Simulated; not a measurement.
Records of electronic-structure calculations.

```
1T-SnSSe monolayer in a perpendicular field
1.0
     3.74600    0.00000    0.00000
    -1.87300    3.24413    0.00000
     0.00000    0.00000   21.08335
Se Sn S
1 1 1
Direct
  0.66667 0.33333 0.42688
  0.00000 0.00000 0.50373
  0.33333 0.66667 0.57312
# method: plane-wave DFT, PBE-D3(BJ), built-in PAW (and 1 further level or step)
# program: unnamed code
# settings of one run: cutoff 420 eV, 12×12×1 k-mesh, smearing width 0.02585 eV, 1 layers, stack 1T-SnSSe monolayer
# cost: 4 runs, 3.3 min in all on 2 threads of Arm Neoverse V1, shared host (the runs of this entry)
# notes: The program’s warnings: xc potential rough in thin density. Semilocal functionals give gaps that are too small, and excitons are not included. Spin-orbit coupling is left out, which matters for the bands of elements this heavy.
# gap without field: 0.932 eV
# ionisation energy, upper face: 6.32 eV
# electron affinity, upper face: 5.39 eV
# step between the vacuum levels: 0.336 eV
# equivalent conductor thickness, atoms held: 5.05 Å
```

```
Honeycomb SnTe monolayer in a perpendicular field
1.0
     4.11795    0.00000    0.00000
    -2.05897    3.56625    0.00000
     0.00000    0.00000   19.70961
Te Sn
1 1
Direct
  0.66667 0.33333 0.45663
  0.33333 0.66667 0.54337
# method: plane-wave DFT, PBE-D3(BJ), built-in PAW (and 1 further level or step)
# program: unnamed code
# settings of one run: cutoff 420 eV, 12×12×1 k-mesh, smearing width 0.02585 eV, 1 layers, stack honeycomb SnTe monolayer
# cost: 4 runs, 2.2 min in all on 2 threads of Arm Neoverse V1, shared host (the runs of this entry)
# notes: The program’s warnings: xc potential rough in thin density. Semilocal functionals give gaps that are too small, and excitons are not included. Spin-orbit coupling is left out, which matters for the bands of elements this heavy.
# gap without field: 1.77 eV
# ionisation energy, upper face: 4.89 eV
# electron affinity, upper face: 3.13 eV
# step between the vacuum levels: -0.491 eV
# equivalent conductor thickness, atoms held: 4.54 Å
```

[Logs are printed without paths, hosts, clocks, repeated set-up lines and the standing remarks that a program may print on its own settings, such as how far it seeks lower states.]

[Hosts, paths, dates, database ids (printed as entryN), source tags and the programs' standing remarks are cut or masked in the printed files.]

[Maps of the electrostatic potential energy from the program leave out the sawtooth potential of an applied field or a dipole correction, so their vacuum need not be flat; planar profiles and work functions include it.]
